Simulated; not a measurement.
# Cooling Ta2O5 (98 atoms) from the melt by DFT dynamics, part 2 of 3

What local order forms when Ta2O5 (98 atoms) is quenched by DFT dynamics?

Kohn-Sham DFT, PBE, PAW (set soft_2), plane waves.

The cell: 70 O and 28 Ta. The Brillouin zone is sampled at Γ only, in a cell whose shortest periodic width is 11 Å. The levels lack spin–orbit coupling.

So far, density (g/cm³): step 5 (distances and neighbours late in the run) 7.49.

## 7. Held at 300 K

A hold at room temperature samples the structure of the quenched cell.

input.yaml reads:

```yaml
crystal:
  lattice:
    - [11.1116, 0.0, 0.0]
    - [0.0, 11.1116, 0.0]
    - [0.0, 0.0, 11.1116]
  atoms:
    - { symbol: O, position: [0.17559, 0.97258, 0.23507] }
    - { symbol: O, position: [0.45063, 0.90986, 0.41968] }
    - { symbol: O, position: [0.02235, 0.45138, 0.28031] }
    - { symbol: O, position: [0.27884, 0.76315, 0.02479] }
    [... 88 atom lines left out ...]
    - { symbol: Ta, position: [0.89698, 0.69262, 0.99964] }
    - { symbol: Ta, position: [0.86274, 0.523, 0.27091] }
    - { symbol: Ta, position: [0.50436, 0.54373, 0.90137] }
    - { symbol: Ta, position: [0.1899, 0.60256, 0.98752] }
    - { symbol: Ta, position: [0.82403, 0.1123, 0.99449] }
    - { symbol: Ta, position: [0.30373, 0.89768, 0.93532] }
kpoints:
  mp_grid: { grid: [1, 1, 1] }
hamiltonian:
  xc: pbe
scf:
  occupations: { method: fermi_dirac, width: 0.05 }
output:
  forces: true
md:
  timestep: 1.5
  n_steps: 1080
  ensemble: nvt_nose_hoover
  temperature: 300
  initial_velocities: maxwell_boltzmann
  seed: 7169
```

Started as:

```bash
$ dft run input.yaml --threads 32 --pin off --max-ram 143360MiB --backend cuda --events-out ev --progress --plain --runs-dir out
```

Elapsed: 4.2 min, on 1 × NVIDIA GB200 with 32 threads of Arm Neoverse V2, shared host; peak memory 1.3 GiB; 24 min of CPU time.

That memory is the host's.

The trajectory, sampled:

| time (fs) | T (K) | potential (meV/atom) | conserved (meV/atom) |
| --- | --- | --- | --- |
| 0.0 | 300 | 0.0 | 0.00 |
| 115.5 | 322 | -10.5 | -0.07 |
| 231.0 | 311 | -12.8 | -0.07 |
| 330.0 | 310 | -12.7 | -0.07 |
| 445.5 | 292 | -8.0 | -0.05 |
| 561.0 | 330 | -8.7 | -0.08 |
| 676.5 | 324 | -9.4 | -0.07 |
| 792.0 | 280 | -11.0 | -0.06 |
| 891.0 | 294 | -15.3 | -0.08 |
| 990.0 | 283 | -12.3 | -0.06 |
| 1105.5 | 353 | -10.6 | -0.08 |
| 1204.5 | 378 | -13.1 | -0.06 |
| 1320.0 | 309 | -11.7 | -0.06 |
| 1402.5 | 281 | -11.4 | -0.07 |
| 1518.0 | 254 | -10.4 | -0.07 |
| 1620.0 | 274 | -10.7 | -0.07 |

Mean square displacement from the first frame to the last: O 0.099 Å², Ta 0.075 Å².

Mean square displacement against time lag:

| time lag (fs) | O (Å²) | Ta (Å²) |
| --- | --- | --- |
| 2 | 1.0e-4 | 1.1e-5 |
| 34 | 0.0281 | 0.00481 |
| 68 | 0.0440 | 0.0142 |
| 102 | 0.0504 | 0.0246 |
| 170 | 0.0598 | 0.0409 |
| 202 | 0.0667 | 0.0472 |
| 237 | 0.0718 | 0.0521 |
| 270 | 0.0747 | 0.0550 |
| 304 | 0.0781 | 0.0563 |
| 338 | 0.0778 | 0.0566 |
| 372 | 0.0797 | 0.0566 |
| 438 | 0.0819 | 0.0562 |
| 472 | 0.0817 | 0.0558 |
| 506 | 0.0800 | 0.0555 |
| 540 | 0.0784 | 0.0551 |
| 573 | 0.0787 | 0.0549 |
| 608 | 0.0775 | 0.0545 |
| 640 | 0.0761 | 0.0536 |
| 708 | 0.0752 | 0.0522 |
| 742 | 0.0758 | 0.0524 |
| 776 | 0.0749 | 0.0535 |
| 810 | 0.0760 | 0.0559 |

The vibrational density of states has structure finer than the step of the table below, so its rows give means over 50 cm⁻¹, whole bins alone (the curve runs from 0 to 1491 cm⁻¹). Peaks (cm⁻¹: height): O 192.8: 1.17, 385.6: 1.86, 604.1: 0.96, 681.3: 0.956; Ta 77.1: 1.71.

From 865 steps of 1.5 fs, resolution about 26 cm-1. Vibrational density of states against wavenumber; means over each step; values in 1e-3 per cm⁻¹:

| wavenumber (cm⁻¹) | O | Ta |
| --- | --- | --- |
| 50 | 0.273 | 1.33 |
| 100 | 0.386 | 1.38 |
| 150 | 0.758 | 0.979 |
| 200 | 1.04 | 0.855 |
| 250 | 0.960 | 0.281 |
| 300 | 1.11 | 0.164 |
| 350 | 1.46 | 0.183 |
| 400 | 1.63 | 0.176 |
| 450 | 1.23 | 0.109 |
| 500 | 0.861 | 0.0687 |
| 550 | 0.478 | 0.0280 |
| 600 | 0.872 | 0.0343 |
| 650 | 0.724 | 0.0334 |
| 700 | 0.681 | 0.0388 |
| 750 | 0.262 | 0.0102 |
| 800 | 0.310 | 0.0101 |
| 850 | 0.290 | 0.00784 |
| 900 | 0.407 | 0.0111 |
| 950 | 0.226 | 0.00614 |
| 1000 | 0.0475 | 0.00130 |
| 1050 | 0.0191 | 5.2e-4 |
| 1100 | 0.00931 | 3.4e-4 |
| 1150 | 0.00396 | 2.0e-4 |
| 1200 | 0.00328 | 1.6e-4 |
| 1250 | 0.00217 | 1.1e-4 |
| 1300 | 0.00137 | 9.6e-5 |
| 1350 | 0.00128 | 8.5e-5 |
| 1400 | 9.0e-4 | 7.5e-5 |
| 1450 | 4.9e-4 | 4.4e-5 |

Over the second half of 1620 fs the temperature averages 304 K with swings of 27 K r.m.s. The conserved energy stays within 0.11 meV/atom, peak to peak. From first frame to last O has the largest mean square displacement, 0.099 Å² at the end; the farthest move is 0.62 Å. Distinct peaks of the vibrational density of states (O) stand at 193, 386, 604 and 681 cm⁻¹; the one at 386 cm⁻¹ is strongest. The count of bonds goes from 162 in the first frame to 162 in the last, by one set of cutoffs: 3 pairs passed out of them and 3 came within. The run spans 1.62 ps, short against slow rearrangements.

## 8. Local order late in the run

The g(r) is a mean over the second half; what follows it is taken at the last frame.

Density 7.49 g/cm³, 14.00 Å³ an atom.

Mean of 14 frames. Pair distribution functions g(r), in bins of 0.2 Å:

| r (Å) | total | O-O | O-Ta | Ta-Ta |
| --- | --- | --- | --- | --- |
| 1.70 | 0.06 | 0.00 | 0.14 | 0.00 |
| 1.90 | 2.85 | 0.00 | 7.00 | 0.00 |
| 2.10 | 1.40 | 0.00 | 3.43 | 0.00 |
| 2.30 | 0.30 | 0.11 | 0.60 | 0.00 |
| 2.50 | 0.85 | 1.59 | 0.10 | 0.00 |
| 2.70 | 1.35 | 2.58 | 0.08 | 0.00 |
| 2.90 | 1.27 | 2.42 | 0.08 | 0.13 |
| 3.10 | 0.76 | 1.26 | 0.14 | 0.67 |
| 3.30 | 0.65 | 0.76 | 0.35 | 1.47 |
| 3.50 | 0.80 | 0.69 | 0.70 | 1.98 |
| 3.70 | 0.99 | 0.68 | 0.96 | 3.08 |
| 3.90 | 1.15 | 0.97 | 1.25 | 1.69 |
| 4.10 | 1.06 | 0.82 | 1.43 | 0.71 |
| 4.30 | 1.01 | 0.69 | 1.56 | 0.35 |
| 4.50 | 1.01 | 0.66 | 1.52 | 0.59 |
| 4.70 | 1.06 | 0.91 | 1.30 | 0.75 |
| 4.90 | 1.01 | 1.10 | 0.97 | 0.71 |
| 5.10 | 1.08 | 1.27 | 0.81 | 1.15 |
| 5.30 | 1.03 | 1.23 | 0.74 | 1.20 |
| 5.50 | 0.97 | 1.15 | 0.73 | 1.03 |

Bonds by pair of elements; cutoffs follow the first minimum of g(r), held within bounds set by covalent radii, and pairs that aren't listed don't count as bonded:

| pair A-B | cutoff (Å) | bonds | mean length (Å) | spread (Å) | shortest (Å) | B about A | A about B |
| --- | --- | --- | --- | --- | --- | --- | --- |
| O-Ta | 2.76 | 162 | 2.01 | 0.151 | 1.78 | 2.31 | 5.79 |

How many atoms have how many bonded neighbours:

| element | mean | 2 | 3 | 5 | 6 | 7 |
| --- | --- | --- | --- | --- | --- | --- |
| O | 2.31 | 48 | 22 | 0 | 0 | 0 |
| Ta | 5.79 | 0 | 0 | 9 | 16 | 3 |

First main peaks of g(r), for some of the pairs, lie near 2.8 Å (O-O), 1.9 Å (O-Ta) and 3.7 Å (Ta-Ta). With the cutoffs above, 69 % of O atoms have 2 and 57 % of Ta atoms have 6 bonded neighbours.

## 9. Cell and atoms relaxed

Cell and atoms are freed together, to release stress as well as forces.

input.yaml reads:

```yaml
crystal:
  lattice:
    - [11.1116, 0.0, 0.0]
    - [0.0, 11.1116, 0.0]
    - [0.0, 0.0, 11.1116]
  atoms:
    - { symbol: O, position: [0.16178, 0.96439, 0.24716] }
    - { symbol: O, position: [0.4538, 0.88754, 0.43154] }
    - { symbol: O, position: [0.02788, 0.45832, 0.25239] }
    - { symbol: O, position: [0.25672, 0.76098, 0.01784] }
    [... 88 atom lines left out ...]
    - { symbol: Ta, position: [0.8744, 0.69271, 0.03816] }
    - { symbol: Ta, position: [0.86687, 0.51309, 0.27617] }
    - { symbol: Ta, position: [0.50438, 0.5374, 0.91118] }
    - { symbol: Ta, position: [0.18501, 0.60455, 0.9775] }
    - { symbol: Ta, position: [0.82319, 0.12728, 0.00083] }
    - { symbol: Ta, position: [0.29517, 0.89829, 0.92138] }
kpoints:
  mp_grid: { grid: [1, 1, 1] }
hamiltonian:
  xc: pbe
scf:
  occupations: { method: fermi_dirac, width: 0.05 }
output:
  forces: true
relax:
  f_tol: 0.05
  max_steps: 150
  cell: {}
```

Elapsed: 21 s, on 1 × NVIDIA GB200 with 32 threads; peak memory 1.4 GiB; 2.1 min of CPU time.

That memory is the host's.

The program notes that the band table was not solved further than the SCF left it.

Step by step (22 of 34):

| step | energy less that of the first step (eV) | largest force component (eV/Å) | pressure (GPa) | volume (Å³) |
| --- | --- | --- | --- | --- |
| 1 | 0.0000 | 2.4045 | 1.96 | 1371.92 |
| 3 | -3.9297 | 2.8878 | 0.31 | 1390.44 |
| 4 | -4.1688 | 0.8692 | -0.11 | 1408.97 |
| 6 | -4.2669 | 0.2991 | 0.02 | 1409.44 |
| 7 | -4.2765 | 0.3414 | -0.07 | 1414.62 |
| 9 | -4.4136 | 0.2205 | 0.00 | 1414.47 |
| 10 | -4.4496 | 0.3484 | 0.02 | 1413.44 |
| 12 | -4.4327 | 0.4414 | 0.02 | 1411.07 |
| 14 | -4.4754 | 0.0382 | 0.00 | 1413.08 |
| 15 | -4.7313 | 0.0387 | 0.30 | 1413.08 |
| 17 | -4.7163 | 0.0884 | -0.23 | 1421.05 |
| 18 | -4.7239 | 0.0687 | -0.01 | 1420.87 |
| 20 | -4.7485 | 0.2444 | 0.15 | 1424.35 |
| 21 | -4.7652 | 0.3537 | 0.00 | 1427.40 |
| 23 | -4.8456 | 0.1644 | 0.06 | 1426.89 |
| 25 | -4.8767 | 0.0728 | 0.01 | 1425.95 |
| 26 | -4.8333 | 0.2415 | -0.02 | 1425.79 |
| 28 | -4.8789 | 0.2353 | -0.01 | 1426.58 |
| 29 | -4.8907 | 0.0575 | -0.03 | 1426.30 |
| 31 | -4.8927 | 0.0419 | 0.03 | 1426.19 |
| 32* | -4.9498 | 0.0417 | 0.05 | 1426.19 |
| 34* | -4.9517 | 0.0273 | 0.02 | 1426.71 |

Relaxation steps marked * repeat the geometry before them on a plane-wave basis chosen anew for their cell, so energy and pressure can jump there. Other such steps can lie between the rows shown. The log counts 3 steps on a newly chosen plane-wave basis, not all of them marked here; energy and pressure can jump at such steps. Relaxation steps 12, 16, 22, 26, 28, 30 were tried and not accepted.

| cell as run | before | after | change |
| --- | --- | --- | --- |
| a (Å) | 11.112 | 11.372 | +2.3 % |
| b (Å) | 11.112 | 11.219 | +1.0 % |
| c (Å) | 11.112 | 11.209 | +0.9 % |
| α (°) | 90.00 | 89.37 | -0.7 % |
| β (°) | 90.00 | 91.14 | +1.3 % |
| γ (°) | 90.00 | 86.23 | -4.2 % |
| volume (Å³/atom) | 14.00 | 14.56 | +4.0 % |

The atoms that moved most (Å, as changes of fractional coordinates times the final cell):

| atom | dx | dy | dz | length |
| --- | --- | --- | --- | --- |
| O26 | -0.364 | -0.715 | 0.680 | 1.051 |
| O61 | -0.170 | -0.788 | -0.596 | 1.003 |
| Ta78 | 0.030 | -0.393 | 0.739 | 0.837 |
| O17 | 0.187 | -0.191 | 0.770 | 0.815 |
| O32 | 0.000 | -0.337 | 0.717 | 0.792 |
| O43 | 0.025 | 0.030 | 0.696 | 0.697 |
| O28 | 0.404 | 0.435 | -0.229 | 0.637 |
| O13 | 0.444 | -0.141 | -0.406 | 0.618 |

The relaxation changed the energy by -50.5 meV/atom, and atoms moved by 0.37 Å r.m.s., 1.1 Å at most.

## 10. Distances and neighbours after relaxation

Density 7.20 g/cm³, 14.56 Å³ an atom.

Pair distribution functions g(r), in bins of 0.2 Å:

| r (Å) | total | O-O | O-Ta | Ta-Ta |
| --- | --- | --- | --- | --- |
| 1.80 | 1.17 | 0.00 | 2.85 | 0.00 |
| 2.00 | 2.96 | 0.00 | 7.28 | 0.00 |
| 2.20 | 0.53 | 0.00 | 1.30 | 0.00 |
| 2.40 | 0.28 | 0.46 | 0.11 | 0.00 |
| 2.60 | 1.33 | 2.50 | 0.13 | 0.00 |
| 2.80 | 1.32 | 2.58 | 0.00 | 0.00 |
| 3.00 | 0.93 | 1.74 | 0.06 | 0.16 |
| 3.20 | 0.67 | 0.94 | 0.25 | 1.12 |
| 3.40 | 0.58 | 0.64 | 0.30 | 1.64 |
| 3.60 | 0.90 | 0.81 | 0.76 | 2.10 |
| 3.80 | 1.22 | 0.87 | 1.23 | 3.42 |
| 4.00 | 1.14 | 1.06 | 1.23 | 1.10 |
| 4.20 | 0.95 | 0.50 | 1.66 | 0.25 |
| 4.40 | 1.05 | 0.73 | 1.58 | 0.38 |
| 4.60 | 1.03 | 0.74 | 1.49 | 0.54 |
| 4.80 | 1.07 | 1.07 | 1.11 | 0.82 |
| 5.00 | 0.95 | 0.99 | 0.95 | 0.75 |
| 5.20 | 1.08 | 1.32 | 0.74 | 1.40 |
| 5.40 | 1.04 | 1.23 | 0.78 | 1.29 |

Bonds by pair of elements; cutoffs follow the first minimum of g(r), held within bounds set by covalent radii, and pairs that aren't listed don't count as bonded:

| pair A-B | cutoff (Å) | bonds | mean length (Å) | spread (Å) | shortest (Å) | B about A | A about B |
| --- | --- | --- | --- | --- | --- | --- | --- |
| O-Ta | 2.76 | 159 | 2 | 0.134 | 1.82 | 2.27 | 5.68 |

How many atoms have how many bonded neighbours:

| element | mean | 2 | 3 | 5 | 6 | 7 |
| --- | --- | --- | --- | --- | --- | --- |
| O | 2.27 | 51 | 19 | 0 | 0 | 0 |
| Ta | 5.68 | 0 | 0 | 12 | 13 | 3 |

Bond angles, per cent of each kind in bins of 5°:

| angle (°) | O-Ta-O | Ta-O-Ta |
| --- | --- | --- |
| 60–65 | 0.3 | 0.0 |
| 65–70 | 2.4 | 0.0 |
| 70–75 | 4.5 | 0.0 |
| 75–80 | 9.3 | 0.0 |
| 80–85 | 11.1 | 0.0 |
| 85–90 | 10.8 | 2.8 |
| 90–95 | 11.9 | 0.9 |
| 95–100 | 10.1 | 3.7 |
| 100–105 | 5.8 | 13.0 |
| 105–110 | 4.0 | 9.3 |
| 110–115 | 3.7 | 5.6 |
| 115–120 | 2.4 | 2.8 |
| 120–125 | 1.3 | 3.7 |
| 125–130 | 1.3 | 3.7 |
| 130–135 | 2.9 | 5.6 |
| 135–140 | 1.3 | 12.0 |
| 140–145 | 4.0 | 2.8 |
| 145–150 | 1.1 | 11.1 |
| 150–155 | 1.8 | 9.3 |
| 155–160 | 2.6 | 4.6 |
| 160–165 | 2.4 | 4.6 |
| 165–170 | 2.6 | 3.7 |
| 170–175 | 2.1 | 0.9 |
| 175–180 | 0.3 | 0.0 |

Bond angles (no mean is given where the spread exceeds 20°):

| angle | count | mean (°) | spread (°) |
| --- | --- | --- | --- |
| O-Ta-O | 378 | - | - |
| Ta-O-Ta | 108 | - | - |

Bond length by coordination (bonds to H left out):

| element | coordination | atoms | mean bond length (Å) |
| --- | --- | --- | --- |
| O | 2 | 51 | 1.94 |
| O | 3 | 19 | 2.11 |
| Ta | 5 | 12 | 1.94 |
| Ta | 6 | 13 | 2.02 |
| Ta | 7 | 3 | 2.08 |

First main peaks of g(r), for some of the pairs, lie near 2.8 Å (O-O), 1.9 Å (O-Ta) and 3.8 Å (Ta-Ta). By these cutoffs 73 % of O atoms have 2 and 46 % of Ta atoms have 6 bonded neighbours. Bonds at O atoms with 2 neighbours average 1.94 Å, against 2.11 Å at those with 3.

## 11. Single point of the relaxed cell

One more single point at the end of the walk gives the fuller output and checks the residual forces.

input.yaml reads:

```yaml
crystal:
  lattice:
    - [11.36557, 0.37193, -0.11341]
    - [0.37193, 11.21309, 0.06362]
    - [-0.11341, 0.06362, 11.20859]
  atoms:
    - { symbol: O, position: [0.17416, 0.96996, 0.23076] }
    - { symbol: O, position: [0.44718, 0.90451, 0.43664] }
    - { symbol: O, position: [0.03257, 0.44662, 0.25966] }
    - { symbol: O, position: [0.25123, 0.77669, 0.00766] }
    [... 88 atom lines left out ...]
    - { symbol: Ta, position: [0.87634, 0.68224, 0.03888] }
    - { symbol: Ta, position: [0.87431, 0.51035, 0.28707] }
    - { symbol: Ta, position: [0.5221, 0.52962, 0.92511] }
    - { symbol: Ta, position: [0.19623, 0.62057, 0.9715] }
    - { symbol: Ta, position: [0.80848, 0.10947, 0.00224] }
    - { symbol: Ta, position: [0.26559, 0.90853, 0.90082] }
kpoints:
  mp_grid: { grid: [1, 1, 1] }
hamiltonian:
  xc: pbe
scf:
  occupations: { method: fermi_dirac, width: 0.05 }
output:
  forces: true
  stress: true
  populations: true
  dos:
    method: { smearing: { sigma: 0.1 } }
    de: 0.1
    projected: { site_lists: { O: [O], Ta: [Ta] } }
  eigenvalues: true
  write_density: true
  write_potential: true
  volumetric_format: npy
  elf: true
```

Wall time 2.2 s (1 × NVIDIA GB200 with 32 threads); peak memory 1.3 GiB.

That memory is the host's; the program planned up to 4.6 GiB on the GPU.

The program notes that the exchange-correlation potential is rough where the density is thin.

The run gave:

```
free energy                                      : -317918.7336 eV
free energy per atom                             : -3244.0687 eV/atom
SCF cycles                                       : 11
pressure                                         : 0.02075 GPa
r.m.s. force component                           : 0.00683 eV/Å
longest force                                    : 0.03411 eV/Å
Fermi energy                                     : 7.816 eV
gap (highest filled to lowest empty level) : 3.235 eV
spilling of the projection                       : 0.004819
```

Löwdin charges by element and coordination (they lack the spilled electrons, 0.039 e an atom on average):

| element | coordination | atoms | mean charge (e) | spread | least | most |
| --- | --- | --- | --- | --- | --- | --- |
| O | all | 70 | -0.649 | 0.0347 | -0.731 | -0.594 |
| O | 2 | 51 | -0.631 | 0.0212 | -0.671 | -0.594 |
| O | 3 | 19 | -0.696 | 0.0137 | -0.731 | -0.676 |
| Ta | all | 28 | 1.76 | 0.0258 | 1.69 | 1.82 |
| Ta | 5 | 12 | 1.76 | 0.0247 | 1.72 | 1.82 |
| Ta | 6 | 13 | 1.76 | 0.0225 | 1.70 | 1.80 |
| Ta | 7 | 3 | 1.74 | 0.0342 | 1.69 | 1.77 |

States in the cell by windows of 1 eV, zero at the Fermi level; some projections on atomic orbitals stand beside the total:

| from (eV) | to (eV) | total | O p | Ta d |
| --- | --- | --- | --- | --- |
| -10 | -8 | 0.0 | 0.0 | 0.0 |
| -8 | -7 | 8.0 | 5.4 | 1.9 |
| -7 | -6 | 67.7 | 45.8 | 17.9 |
| -6 | -5 | 75.1 | 53.3 | 18.5 |
| -5 | -4 | 74.2 | 57.6 | 13.4 |
| -4 | -3 | 80.4 | 68.9 | 8.6 |
| -3 | -2 | 90.2 | 83.8 | 4.4 |
| -2 | -1 | 24.5 | 23.4 | 0.7 |
| -1 | 1 | 0.0 | 0.0 | 0.0 |
| 1 | 2 | 15.5 | 1.8 | 13.0 |
| 2 | 3 | 51.3 | 9.0 | 39.0 |
| 3 | 4 | 58.4 | 13.1 | 39.1 |

Between -26 and -10 eV lie 140 more states.

The stored curve holds about 560 of the 784 electrons; the rest, give or take the few that broadening carries across the Fermi level, lie in deeper levels below its range.

Not all projections were asked for or kept, so they needn't add up to the total.

The levels nearest the highest filled one (over half full), pooled over k-points and spins:

| level less the highest filled one (eV) | occupation |
| --- | --- |
| -0.243 | 2 |
| -0.214 | 2 |
| -0.208 | 2 |
| -0.122 | 2 |
| -0.0602 | 2 |
| 0 | 2 |
| 3.23 | 0 |
| 3.28 | 0 |
| 3.36 | 0 |
| 3.39 | 0 |
| 3.43 | 0 |
| 3.46 | 0 |

Mean Löwdin charges: O -0.65, Ta +1.76 e (they miss 0.48 % of the electrons, so they add up to more than the cell's charge). The largest share in the top eV of filled states is O p (95 % of the projected weight), and in the lowest eV of empty states Ta d (82 % of the projected weight).

The surroundings of Ta80, which has 7 bonded neighbours where the commonest count for Ta is 6, nearest first, numbered as they follow in the input and with coordinates relative to it.

| atom | x | y | z | distance (Å) | bonds | Löwdin charge (e) |
| --- | --- | --- | --- | --- | --- | --- |
| Ta80 | 0.00 | 0.00 | 0.00 | 0.00 | 7 | 1.77 |
| O62 | 1.49 | -0.99 | 0.53 | 1.87 | 2 | -0.61 |
| O46 | -0.53 | -1.19 | -1.40 | 1.91 | 2 | -0.62 |
| O23 | 0.35 | 2.07 | 0.15 | 2.10 | 3 | -0.71 |
| O15 | 0.13 | 0.54 | 2.07 | 2.14 | 3 | -0.69 |
| O37 | 1.38 | 0.58 | -1.64 | 2.22 | 3 | -0.73 |
| O55 | -2.05 | 0.83 | 0.22 | 2.22 | 2 | -0.66 |
| O9 | -1.00 | -1.52 | 1.30 | 2.23 | 3 | -0.71 |

The column of bonds counts only the pairs O-Ta within 2.76 Å; other neighbours, such as metal atoms beside each other in a compound, aren't counted, and periodic images can show an atom twice.

(Part 2 of 3 ends here.)

[Logs are printed without paths, hosts, clocks, repeated set-up lines and the standing remarks that a program may print on its own settings, such as how far it seeks lower states.]

[Hosts, paths, dates, database ids (printed as entryN), source tags and the programs' standing remarks are cut or masked in the printed files.]
